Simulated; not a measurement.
## PtCl2 (1T sheet): how robust is the cRPA U?

Aim: hold the target of a cRPA run on PtCl2 (1T sheet) and move one thing at a time.

Calculated with an electronic-structure code; constrained RPA on LDA, plane waves, PAW.

## (1) The structure

The cell holds 3 atoms: 1 Pt and 2 Cl. Its edges and angles: a = 3.621 Å, b = 3.621 Å, c = 30.182 Å, α = 90.0°, β = 90.0°, γ = 120.0°. Vacuum lies along c.

The structure was relaxed with LDA. The structure was generated from a model, not taken from a measurement. The runs that relaxed it are not among those shown. The program's search for lower electronic states was switched off, so nothing shows that the state found is the lowest. Spin-orbit coupling is left out unless a step names it. The default PAW set here is soft_2. Its files were made with PBE. The Coulomb interaction is cut off across the vacuum.

## (2) Base: Pt eg, bands v1 to c1, 6×6×1 mesh, medium accuracy

Constrained RPA screens the interaction with every transition except those inside the target bands, which a later many-body model would treat itself.

input.yaml

```yaml
crystal:
  lattice:
    - [0.0, -2.56077343, 2.56077343]
    - [2.56077343, 0.0, -2.56077343]
    - [17.42582784, 17.42582784, 17.42582784]
  atoms:
    - { symbol: Pt, position: [0.0, 0.0, 0.3179203343] }
    - { symbol: Cl, position: [0.3333333333, 0.6666666667, 0.3608009691] }
    - { symbol: Cl, position: [0.6666666667, 0.3333333333, 0.2750396995] }
  periodic: [true, true, false]
kpoints:
  mp_grid: { grid: [6, 6, 1] }
hamiltonian:
  xc: lda
scf:
  occupations: { method: gaussian, width: 0.08 }
  n_extra_bands: 19
  max_iter: 150
  lower_state_search: "off"
output:
  crpa:
    kmesh: [6, 6, 1]
    target_bands: [v1, c1]
    projections: [{ species: Pt, l: d, shell: 5, orbitals: [dz2, dx2-y2] }]
  local_orbitals:
    kmesh: [12, 12, 1]
    orbitals: [{ species: Pt, l: d, shell: 5, orbitals: [dz2, dx2-y2] }]
    window: { bands: [v1, c1] }
    seedname: lo
```

On the command line:

```
> dft run input.yaml --threads 4 --pin off --max-ram 14745MiB --backend cpu --events-out ev --progress --plain --runs-dir out
```

Numbers of over 12 decimals in the logs are rounded to 6 here.

Log:

```text
scf.n_extra_bands = 19 over 16 filled bands (N_el = 32.0): the run solves 35 bands
Engine: dft, aarch64-unknown-linux-gnu
Pseudopotentials: kind: paw
Pseudopotential: Pt, paw, valence charge 18, recommended cutoff 420 eV (normal), Pt.paw
Pseudopotential: Cl, paw, valence charge 7, recommended cutoff 420 eV (normal), Cl.paw
Functional definition: SPW92
  exchange = slater_x
  correlation = pw_c
Crystal: 3 atoms, lattice volume = 342.813 Å³
Basis set: ecut = 420 eV, 6617 PW (Γ)
Bands: 35, of which v1, the nominal top of the filled ones, is band 16 counted from 1 (15 counted from 0)
Symmetry: 12 space group operations
Space group: P-3m1 (ITA 164), of the structure as read, at distance tolerance 7.0e-5 Å
k-points: 7 of 36
Non-local potential: Pt, projectors of the file, l = 0: 3, l = 1: 2, l = 2: 2, l = 3: 1
Non-local potential: Cl, projectors of the file, l = 0: 2, l = 1: 2, l = 2: 2
PAW form: soft (Blöchl's): semilocal exchange-correlation on the pseudo side does not see the compensation charge
PAW frozen core: Pt, regenerated for the run's functional, and the local potential with it (the file was generated under x = pbe(κ = 0.804, μ = 0.219515), c = pbe(β = 0.066725))
PAW frozen core: Cl, regenerated for the run's functional, and the local potential with it (the file was generated under x = pbe(κ = 0.804, μ = 0.219515), c = pbe(β = 0.066725))
PAW one-centre angular grid: Pt, 590 points (default); XC on 64 Gauss nodes
PAW one-centre angular grid: Cl, 110 points (default); XC on 64 Gauss nodes
Initial density: superposition of atomic densities (neutral atoms: chi_scale 0, normalization atom), corrected by the library's trained network
Initial wavefunctions: pseudopotential atomic-orbital guess
Functional: x = slater, c = lda
SCF iter   1: F=—  HF=-14332.852801 eV  |F-HF|=—  |Δ(HF+E_count)|=         —  Δρ=4.14e-3  dr2=4.59e-2  ethr=1.77e-3  ⟨swp⟩=10.4  Hψ=1806  notcnv=0  defer=67
preconditioner: auto → LDOS  [insulator: Δε(μ)=0.229 eV  Ē_g=14.223 eV  σ=0.080 eV  W_gap=0.68  n_scr=16 (ndim 8)  ℏωp=9.8 eV  f_vac=0.798  D(μ)=5.44/eV (n_scr^D=16)  ε∞_Penn≈1.5  β→1.0]
SCF iter   2: F=—  HF=-14332.840858 eV  |F-HF|=—  |Δ(HF+E_count)|=   1.19e-2  Δρ=1.22e-3  dr2=1.03e-2  ethr=1.44e-4  ⟨swp⟩=3.7  Hψ=539  notcnv=0  defer=83
SCF iter   3: F=—  HF=-14332.840136 eV  |F-HF|=—  |Δ(HF+E_count)|=   7.22e-4  Δρ=1.07e-3  dr2=4.54e-3  ethr=3.23e-5  ⟨swp⟩=3.0  Hψ=347  notcnv=0  defer=83
SCF iter   4: F=—  HF=-14332.839237 eV  |F-HF|=—  |Δ(HF+E_count)|=   9.00e-4  Δρ=5.47e-4  dr2=1.97e-3  ethr=1.42e-5  ⟨swp⟩=2.7  Hψ=254  notcnv=0  defer=83
SCF iter   5: F=—  HF=-14332.839108 eV  |F-HF|=—  |Δ(HF+E_count)|=   1.29e-4  Δρ=3.72e-4  dr2=7.25e-4  ethr=6.16e-6  ⟨swp⟩=2.4  Hψ=258  notcnv=0  defer=83
[...]
SCF iter   9: F=-14332.839153 eV  HF=-14332.839153 eV  |F-HF|=1.94e-8  |Δ(HF+E_count)|=   3.64e-9  Δρ=2.05e-6  dr2=1.07e-8  ethr=3.13e-10  ⟨swp⟩=20.4  Hψ=2170  notcnv=0
SCF 1 converged in 9 iterations: F = -14332.839153 eV  dr2 = 1.07e-8
[...]
NSCF: frozen V_eff on 22 k-points
NSCF: frozen V_eff on 7 k-points
[...]
cRPA screening: q 1/36
cRPA screening: q 2/36
cRPA screening: q 8/36 (q-point 3)
cRPA screening: q 14/36 (q-point 4)
cRPA screening: q 17/36 (q-point 8)
cRPA screening: q 23/36 (q-point 9)
cRPA screening: q 35/36 (q-point 15)
SCF converged after 9 iterations
Free energy (F): -14332.839153 eV
Harris-Foulkes:  -14332.839153 eV  (|F-HF|=1.94e-8)
Internal energy: -14332.821458 eV  (E = F + TS)
E sigma→0 (E₀):  -14332.830306 eV
Entropy (-TS):   -0.017695 eV (-5.898 meV/atom)
Fermi energy:    -5.323765 eV
--- Per-component energies (eV) ---
  E_band       = -831.735313
  E_kinetic    = 960.422377
  E_local      = -54968.309130  (includes V_loc(G=0)·N_el)
  E_nonlocal   = 270.474916
  E_hartree    = 26869.823460
  E_xc         = -469.785535
  E_vxc        = -542.463644  (∫ρ·V_xc dr)
  E_paw        = -10428.531074  (= ΣΔE_a)
  E_vpaw       = -291.499877  (= ΣTr[D̂ρ^β])
  E_aug_tail   = 0.000392  (compensation charges beyond the density's cutoff)
  E_ewald      = 23432.238282
  E_core_change = 0.844853  (= ΣΔE_core)
  E_smearing   = -0.017695  (= −TS)
  E_closure    = -0.000000  (closes the sum)
  Σ components = -14332.839153   (vs F -14332.839153, Δ=0.00e0)
--- Band table (eV; the first three rows and the last of 7) ---
  k-point 0: bands = [... 12 lower, -8.3865, -8.3865, -7.4317, -4.9223, -4.9223, -2.7765, -1.1644, -0.4131, ... 15 higher]
  k-point 1: bands = [... 12 lower, -8.1621, -7.7470, -7.0950, -5.5066, -5.0915, -1.9588, -0.3736, 0.0807, ... 15 higher]
  k-point 2: bands = [... 12 lower, -8.2140, -7.5451, -7.2033, -5.4279, -5.1044, -1.5211, -0.2346, 0.9937, ... 15 higher]
  k-point 6: bands = [... 12 lower, -8.0075, -7.2835, -7.2835, -5.3547, -5.3547, -1.0071, 1.9199, 1.9199, ... 15 higher]
  the weakly bound empty levels are not read free of the cell's end (no_gap_told)
--- cRPA (band scheme, projected local orbitals): target bands 16..17 (1-based), 2 Wannier function(s), 6×6×1 mesh, 34 bands' worth read of 39 solved, ecut_chi 136.0 eV, v(q+G=0) probe_charge, pair densities all_electron ---
  bands read: the sum over 34 bands ends inside a degenerate multiplet in 2 slots, whose members it reads at an even weight; the widest, k=14: bands 34 to 35 (counted from 1) at 1/2 each
  χ-basis size per q: N_G = 1212..1262
  window electrons = 2.0000, filled by tetrahedron_uncorrected; constrained ε̄⁻¹(q = 0, 0) head = 0.664146; min gauge Gram eig = 0.4277
  Kanamori averages over each shell's own Wannier functions (sites counted from 0, functions from 1):
    Site 0, 5D, 2 of 5 d orbitals (Wannier functions 1, 2; wannier90's mr 1, 4):
      screened: U = 2.9143 eV, U' = 2.4164 eV, J = 0.2490 eV
      screened, to within: U = 8.6e-3 eV, U' = 8.6e-3 eV, J = 3.5e-4 eV
      bare: V = 9.2199 eV, V' = 8.3083 eV, J = 0.4558 eV
  Hermiticity witness max|P − P†| over intra, direct and exchange elements: 5.33e-15 eV (screened), 1.52e-17 eV (bare)
  Reality witness max|Im| over intra, direct and exchange elements: 1.43e-14 eV (screened), 8.05e-17 eV (bare)
```

The job ended after 2.2 min (4 threads of Arm Neoverse V1, shared host; peak memory 1.8 GiB).

Reading the cycles: dr2 is the Hartree energy of the density residual (eV), the measure of convergence; HF is the Harris–Foulkes estimate of the energy, which meets the free energy F at convergence.

Numbers from this step:

```yaml
u: 2.914 eV
u_prime_inter_orbital: 2.416 eV
j: 0.2490 eV
bare_v: 9.220 eV
bare_j: 0.4558 eV
stated_bound_on_u: 0.008551 eV
u_over_bare_v: 0.3161
electrons_in_the_window: 2.000
head_of_the_constrained_inverse_dielectric_matrix: 0.6641
least_eigenvalue_of_the_projection_s_overlap: 0.4277
target_functions: 2
bands_in_the_sums: 34
r_m_s_miss_of_the_model_bands: 1.08e-4 eV
width_of_the_target_bands: 0.7115 eV
weight_of_the_projected_orbitals_in_the_window: 0.5297
```

On the Pt eg shell, screening brings the on-site interaction from 9.2 eV down to U = 2.91 eV.

## (3) Changed: 9×9×1 mesh

Changes to input.yaml since step 2:

```diff
@@ -21,9 +21,4 @@
   crpa:
-    kmesh: [6, 6, 1]
+    kmesh: [9, 9, 1]
     target_bands: [v1, c1]
     projections: [{ species: Pt, l: d, shell: 5, orbitals: [dz2, dx2-y2] }]
-  local_orbitals:
-    kmesh: [12, 12, 1]
-    orbitals: [{ species: Pt, l: d, shell: 5, orbitals: [dz2, dx2-y2] }]
-    window: { bands: [v1, c1] }
-    seedname: lo
```

Log:

```text
[...]
Crystal: 3 atoms, lattice volume = 342.813 Å³
Basis set: ecut = 420 eV, 6617 PW (Γ)
Bands: 35, of which v1, the nominal top of the filled ones, is band 16 counted from 1 (15 counted from 0)
Symmetry: 12 space group operations
[...]
k-points: 7 of 36
[...]
SCF iter   1: F=—  HF=-14332.852801 eV  |F-HF|=—  |Δ(HF+E_count)|=         —  Δρ=4.14e-3  dr2=4.59e-2  ethr=1.77e-3  ⟨swp⟩=10.4  Hψ=1806  notcnv=0  defer=67
[...]
SCF iter   9: F=-14332.839153 eV  HF=-14332.839153 eV  |F-HF|=1.94e-8  |Δ(HF+E_count)|=   3.64e-9  Δρ=2.05e-6  dr2=1.07e-8  ethr=3.13e-10  ⟨swp⟩=20.4  Hψ=2170  notcnv=0
SCF 1 converged in 9 iterations: F = -14332.839153 eV  dr2 = 1.07e-8
[...]
NSCF: frozen V_eff on 12 k-points
[...]
cRPA screening: q 1/81
cRPA screening: q 2/81
cRPA screening: q 8/81 (q-point 3)
cRPA screening: q 14/81 (q-point 4)
cRPA screening: q 20/81 (q-point 5)
[...]
Internal energy: -14332.821458 eV  (E = F + TS)
E sigma→0 (E₀):  -14332.830306 eV
Entropy (-TS):   -0.017695 eV (-5.898 meV/atom)
Fermi energy:    -5.323765 eV
[...]
--- Band table (eV; the first three rows and the last of 7) ---
  k-point 0: bands = [... 12 lower, -8.3865, -8.3865, -7.4317, -4.9223, -4.9223, -2.7765, -1.1644, -0.4131, ... 15 higher]
  k-point 1: bands = [... 12 lower, -8.1621, -7.7470, -7.0950, -5.5066, -5.0915, -1.9588, -0.3736, 0.0807, ... 15 higher]
  k-point 2: bands = [... 12 lower, -8.2140, -7.5451, -7.2033, -5.4279, -5.1044, -1.5211, -0.2346, 0.9937, ... 15 higher]
  k-point 6: bands = [... 12 lower, -8.0075, -7.2835, -7.2835, -5.3547, -5.3547, -1.0071, 1.9199, 1.9199, ... 15 higher]
  the weakly bound empty levels are not read free of the cell's end (no_gap_told)
[...]
χ-basis size per q: N_G = 1208..1268
[...]
Site 0, 5D, 2 of 5 d orbitals (Wannier functions 1, 2; wannier90's mr 1, 4):
      screened: U = 2.9178 eV, U' = 2.4201 eV, J = 0.2488 eV
      screened, to within: U = 6.7e-3 eV, U' = 6.7e-3 eV, J = 3.2e-4 eV
      bare: V = 9.1977 eV, V' = 8.2864 eV, J = 0.4556 eV
[...]
[key lines of the parts left out:]
SCF converged after 9 iterations
Free energy (F): -14332.839153 eV
```

Run time: 5.9 min. Hardware: 4 threads; peak memory 2 GiB.

This step gave:

- U: 2.918 eV
- U prime (inter-orbital): 2.420 eV
- J: 0.2488 eV
- bare V: 9.198 eV
- bare J: 0.4556 eV
- stated bound on U: 0.006684 eV
- U over bare V: 0.3172
- electrons in the window: 2.000
- head of the constrained inverse dielectric matrix: 0.6868
- least eigenvalue of the projection's overlap: 0.4277
- target functions: 2
- bands in the sums: 34
- width of the target bands: 0.7115 eV
- weight of the projected orbitals in the window: 0.5297

On the Pt eg shell, screening brings the on-site interaction from 9.2 eV down to U = 2.92 eV.

## (4) Changed: 3×3×1 mesh

Changes to input.yaml since step 3:

```diff
@@ -21,3 +21,3 @@
   crpa:
-    kmesh: [9, 9, 1]
+    kmesh: [3, 3, 1]
     target_bands: [v1, c1]
```

Log:

```text
[...]
Crystal: 3 atoms, lattice volume = 342.813 Å³
Basis set: ecut = 420 eV, 6617 PW (Γ)
Bands: 35, of which v1, the nominal top of the filled ones, is band 16 counted from 1 (15 counted from 0)
Symmetry: 12 space group operations
[...]
k-points: 7 of 36
[...]
the weakly bound empty levels are not read free of the cell's end (no_gap_told)
[...]
χ-basis size per q: N_G = 1212..1251
[...]
Site 0, 5D, 2 of 5 d orbitals (Wannier functions 1, 2; wannier90's mr 1, 4):
      screened: U = 2.9525 eV, U' = 2.4473 eV, J = 0.2526 eV
      screened, to within: U = 9.0e-3 eV, U' = 9.0e-3 eV, J = 3.8e-4 eV
      bare: V = 9.4273 eV, V' = 8.5104 eV, J = 0.4585 eV
[...]
[key lines of the parts left out:]
SCF converged after 9 iterations
Free energy (F): -14332.839153 eV
Fermi energy:    -5.323765 eV
```

The job ended after 34 s (4 threads; peak memory 1.7 GiB; 2.1 min of CPU time).

This step gave:

| Quantity | Value |
| --- | --- |
| U | 2.952 eV |
| U prime (inter-orbital) | 2.447 eV |
| J | 0.2526 eV |
| bare V | 9.427 eV |
| bare J | 0.4585 eV |
| stated bound on U | 0.008967 eV |
| U over bare V | 0.3132 |
| electrons in the window | 2.000 |
| head of the constrained inverse dielectric matrix | 0.6292 |
| least eigenvalue of the projection's overlap | 0.4277 |
| target functions | 2 |
| bands in the sums | 34 |
| width of the target bands | 0.7115 eV |
| weight of the projected orbitals in the window | 0.5297 |

On the Pt eg shell, screening brings the on-site interaction from 9.4 eV down to U = 2.95 eV.

## (5) Changed: sums over states on smooth products

Changes to input.yaml since step 4:

```diff
@@ -21,4 +21,8 @@
   crpa:
-    kmesh: [3, 3, 1]
+    kmesh: [6, 6, 1]
     target_bands: [v1, c1]
     projections: [{ species: Pt, l: d, shell: 5, orbitals: [dz2, dx2-y2] }]
+    accuracy: sum_over_states
+    pair_densities: pseudo
+    n_empty_bands: 32
+    ecut_chi: 136
```

Log:

```text
[...]
Crystal: 3 atoms, lattice volume = 342.813 Å³
Basis set: ecut = 420 eV, 6617 PW (Γ)
Bands: 35, of which v1, the nominal top of the filled ones, is band 16 counted from 1 (15 counted from 0)
Symmetry: 12 space group operations
[...]
k-points: 7 of 36
[...]
χ-basis size per q: N_G = 1212..1262
[...]
U and J over all bands: no bound (output.crpa.accuracy: sum_over_states); those below are of the sums over the bands read on the sphere of ecut_chi alone
[...]
Site 0, 5D, 2 of 5 d orbitals (Wannier functions 1, 2; wannier90's mr 1, 4):
      screened: U = 3.1453 eV, U' = 2.5273 eV, J = 0.3090 eV
      bare: V = 9.2199 eV, V' = 8.3083 eV, J = 0.4558 eV
[...]
[key lines of the parts left out:]
SCF converged after 9 iterations
Free energy (F): -14332.839153 eV
Fermi energy:    -5.323765 eV
```

Elapsed: 13 s, on 4 threads; peak memory 0.67 GiB; 47 s of CPU time.

This variant gives U = 3.15 eV against 2.91 eV. It is a finite sum over empty states with no bound on its error and stays out of the table below.

[end of part 1 of 2]

[Paths, hosts, dates, memory and timing lines, banners, echoed tables and standing remarks are left out of the program output.]

[Logs are printed without paths, hosts, clocks, repeated set-up lines and the standing remarks that a program may print on its own settings, such as how far it seeks lower states.]

[Runs of the session that timed out or met a known fault of the program may be left out.]

[Hosts, paths, dates, database ids (printed as entryN), source tags and the programs' standing remarks are cut or masked in the printed files.]
